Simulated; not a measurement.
# Ballistic channels per width of a free-standing seven-layer Cu(100) film

A copper conductor about a nanometre thick has a resistance that even perfect crystallinity and smooth surfaces can't remove: each transverse mode at the Fermi level carries at most one conductance quantum, spin included. The number of modes per width therefore sets a floor for the resistance of very thin interconnects. Here it is estimated for seven atomic layers of fcc copper with the current in the plane, first as if the film were a slice of bulk metal, then with its thickness quantised.

## Two ways to count

Copper is treated as a free-electron metal with one electron per atom. The filled d bands lie below the Fermi level and open no channels of their own.

A two-dimensional subband with Fermi wavevector $k_j$ admits transverse wavevectors from $-k_j$ to $k_j$. In a strip of width $W$ they are spaced by $2\pi/W$, which gives $Wk_j/\pi$ channels per spin. Hard walls a distance $d_w$ apart fix the subbands:

$$k_j^2=k_F'^2-\left(\frac{j\pi}{d_w}\right)^2,\qquad M=\frac{W}{\pi}\sum_{j=1}^{J}k_j$$

For a thick film the sum becomes an integral over $k_z$, and $d_w$ may be replaced by $d$. This is the Sharvin count:

$$M_S=\frac{W}{\pi}\,\frac{d}{\pi}\int_0^{k_F}\sqrt{k_F^2-k_z^2}\,dk_z=\frac{Wd\,k_F^2}{4\pi}$$

| quantity | symbol | value | unit | origin |
| --- | --- | --- | --- | --- |
| valence electrons in the cell | $Z$ | 7 | – | from the group of the element |
| width of the cell across the current | $W$ | 2.556 | Å | from the cell |
| period along the current | $P$ | 2.556 | Å | from the cell |
| thickness, layers times the bulk layer spacing | $d$ | 12.65 | Å | from the cell |
| largest error estimate of the full conductance (mostly its k mesh) | $\delta_G$ | 2.8 | % | computed [1] |

[1] Computed: unnamed code, plane-wave DFT, PBE, PAW files; ballistic transport by layer matching (Landauer), zero bias.

Constants: $G_0$ = 7.7481×10⁻⁵ S.

## The film as a slice of bulk

The number of electrons per area is

$$n_s=\frac{Z}{WP}=\frac{7}{2.556\times2.556}=1.071\ \text{Å}^{-2}$$

Spread over the thickness $d$, it gives the bulk Fermi wavevector:

$$k_F=\left(\frac{3\pi^2n_s}{d}\right)^{1/3}=\left(\frac{31.71}{12.65}\right)^{1/3}=1.358\ \text{Å}^{-1}$$

The Sharvin count for one cell width follows:

$$M_S=\frac{2.556\times12.65\times1.358^2}{4\pi}=4.75$$

The count need not be whole, because it is an average over the transverse wavevectors of a wide film.

## The film as a quantum well

Electrons spill beyond the edges of the positive background. Walls set back by $3\pi/8k_F$ on each side keep a thick film neutral at the bulk $k_F$:

$$d_w=d+\frac{3\pi}{4k_F}=12.65+\frac{3\pi}{4\times1.358}=14.39\ \text{Å}$$

$$\frac{\pi}{d_w}=\frac{\pi}{14.39}=0.2183\ \text{Å}^{-1}$$

The film's own Fermi wavevector follows from its charge, $n_s=\sum k_j^2/2\pi$. With $\sum j^2=J(J+1)(2J+1)/6$ this becomes

$$k_F'^2=\frac{1}{J}\left[2\pi n_s+\left(\frac{\pi}{d_w}\right)^2\frac{J(J+1)(2J+1)}{6}\right]$$

The number of filled subbands is found by raising $J$ from 1 until $k_F'$ lies below the next subband edge, $(J+1)\pi/d_w$. Five subbands are too few: $k_F'$ would be about 1.4 Å⁻¹, above the sixth edge at about 1.3 Å⁻¹. Six suffice, since the seventh edge lies at about 1.5 Å⁻¹. For $J=6$,

$$k_F'^2=\frac{6.729+0.2183^2\times6\times7\times13/6}{6}=1.844\ \text{Å}^{-2}$$

This equals $k_F^2$ to the digits shown, so the set-back of the walls does its work even at seven layers. The subbands are then:

subbands of the well (from k_j² = k_F′² − (jπ/d_w)²):

| j | k_j (1/Å) |
| --- | --- |
| 1 | 1.340 |
| 2 | 1.286 |
| 3 | 1.190 |
| 4 | 1.040 |
| 5 | 0.8079 |
| 6 | 0.3584 |

Adding the second column gives $\sum k_j=6.022\ \text{Å}^{-1}$, and

$$M=\frac{2.556\times6.022}{\pi}=4.90$$

Per nanometre of width this is about 19 channels per spin. With ideal contacts, the ballistic resistance times width is

$$RW=\frac{W}{G_0M}=\frac{0.2556\ \text{nm}}{7.7481\times10^{-5}\ \text{S}\times4.90}=0.673\ \Omega\,\text{µm}$$

| step | symbol | value | unit |
| --- | --- | --- | --- |
| sheet density | $n_s$ | 1.071 | 1/Å² |
| bulk Fermi wavevector | $k_F$ | 1.358 | 1/Å |
| Sharvin count | $M_S$ | 4.75 | – |
| width of the well | $d_w$ | 14.39 | Å |
| quantum of k_z | $\pi/d_w$ | 0.2183 | 1/Å |
| number of filled subbands | $J$ | 6 | – |
| square of the film's Fermi wavevector | $k_F'^2$ | 1.844 | 1/Å² |
| sum of the subband wavevectors | $\sum k_j$ | 6.022 | 1/Å |
| channels per spin from the subbands | $M$ | 4.90 | – |
| ballistic resistance times width | $RW$ | 0.673 | Ω µm |

## Why the well carries more

The two counts differ by 0.15, and most of this is a surface effect. To leading order, a sum that starts at $j=1$ equals the integral from zero less half the $j=0$ term. With $k_F'=k_F$ and the expression for $d_w$ inserted,

$$M-M_S\approx Wk_F\left(\frac{3}{16}-\frac{1}{2\pi}\right)\approx0.1$$

This term does not grow with thickness, so its relative weight fades in thicker films. The small remainder comes from where the discrete subbands happen to fall.

## What could move the numbers

**Lattice constant.** If all lengths stretch together, $k_F$ shrinks in proportion and both counts per cell stay the same. A change of thickness alone enters $M_S$ only as $d^{1/3}$, so a surface relaxation of one percent is harmless.

**Position of the walls.** The sixth subband is barely filled and reacts most strongly. Moving the walls so that $d_w$ changes by half an ångström shifts $M$ by less than 0.1. Narrowing the well by about one ångström would empty this subband and cost roughly 0.3.

**Shape of the Fermi surface.** Copper's Fermi surface is not a sphere: necks reach the zone faces along the ⟨111⟩ directions, and the surface is drawn in along ⟨110⟩. The current here runs along a close-packed ⟨110⟩ row, and four of the eight necks stand at right angles to it. They widen the outline seen along the current, while the flattening narrows it. The net effect is arguably a few percent, more likely upwards, or about 0.2 channels.

**Surface and lattice potential.** Real surfaces reflect electrons with a phase that depends on their in-plane wavevector, and they can bind surface states. Hard walls contain neither. A subband gained or lost over part of the surface zone could plausibly change the count by another 0.2.

The fuller calculation to be met, a PBE calculation of the ballistic conductance, has an estimated numerical error of up to 2.8 %, or about 0.1 channels. Rough surfaces, grain boundaries and phonons lie outside both counts; in a real film they raise the resistance above the ballistic floor.

## Committed values

For one cell width of 2.556 Å, in channels per spin:

- **Subband count: 4.90, with an error bar of ±0.4.** The bar is set mainly by the Fermi-surface shape and the surface potential, with smaller shares from the wall position and the numerical error of the fuller calculation.
- **Sharvin count: 4.75, with an error bar of ±0.5.** It shares these doubts and also omits the surface term and the discreteness of the subbands.

The worked values stand unshifted. If they miss, the neck argument suggests that they are too low.

## Both bars held, but the miss has the other sign

| quantity | this estimate | held against | unit | estimate less reference |
| --- | --- | --- | --- | --- |
| channels per spin, subband count | 4.90 | 4.62 (a) | – | +0.28 (+6.1 %) |
| channels per spin, Sharvin count | 4.75 | 4.62 (a) | – | +0.13 (+2.8 %) |

(a) Full calculation, as in [1].

The PBE calculation gives about 18 channels per spin for each nanometre of width. Both estimates lie within their error bars, though the subband count uses up more than half of its bar. The forecast that a miss would come out too low was wrong, and its neck argument was one-sided. It weighed the four necks at right angles to the current but left out the other four, which are tilted towards it. A line along the current that passes through a neck meets no Fermi surface there, so these four take channels away.

The Sharvin count agrees with the reference to within the latter's numerical error of 2.8 %. That does not make the film a slice of bulk. The count leaves out the surface term, and adding this term with hard walls made the estimate worse.

The excess of the subband count is about twice the numerical error, so a physical cause is likely. The reference is averaged over the thermal window of 300 K, whereas the subband count holds at the Fermi level itself. How much of the excess this explains can't be told: on the k mesh used, the full calculation's count jumps between neighbouring energies near the Fermi level by more than the excess.

An empty sixth subband would cost roughly 0.3 channels, which is the size of the miss, but the full calculation rules it out: at zero transverse wavevector this subband is open, with a wavevector of about 0.4 Å⁻¹. There the film has five open channels where the well has six. Two of the five are a nearly coincident pair close to the zone boundary along the current, and this pair shuts only a little below the Fermi level, so even the number five depends on a small shift in energy.

The lattice potential opens gaps at that boundary, and the tilted necks are the places where the bulk Fermi surface runs into them. Free electrons between hard walls have neither. The gaps are therefore a plausible cause of the excess, but not an established one: the count is an average over all transverse wavevectors, and those other than zero were left out of this comparison.

## What the number is good for

In interconnect design the count sets the lowest resistance that a short film can have between ideal contacts. Because the resistance goes as the inverse of the count, the subband estimate of 0.673 Ω µm is about 6 % too low. For a strip 100 nm wide the floor is roughly 7 Ω, whatever its length.

An error of ten percent is tolerable when this floor is held against a measured resistance to judge how much is left for better surfaces and fewer grain boundaries to gain. Either count will do for that, and the Sharvin formula is quicker.

Choosing a thickness by its quantum oscillations is a stricter use. A subband that opens or closes changes the count by a few tenths, as much as the subband model is wrong here. That choice needs an error of one or two percent, and therefore the film's computed bands with a finer k mesh than the reference has.

Run time: 24 min on 4 threads of Arm Neoverse V1, shared host (SCF and transmission, PBE, Cu, 7 atoms, k-mesh 1×16×16, cutoff 420 eV).
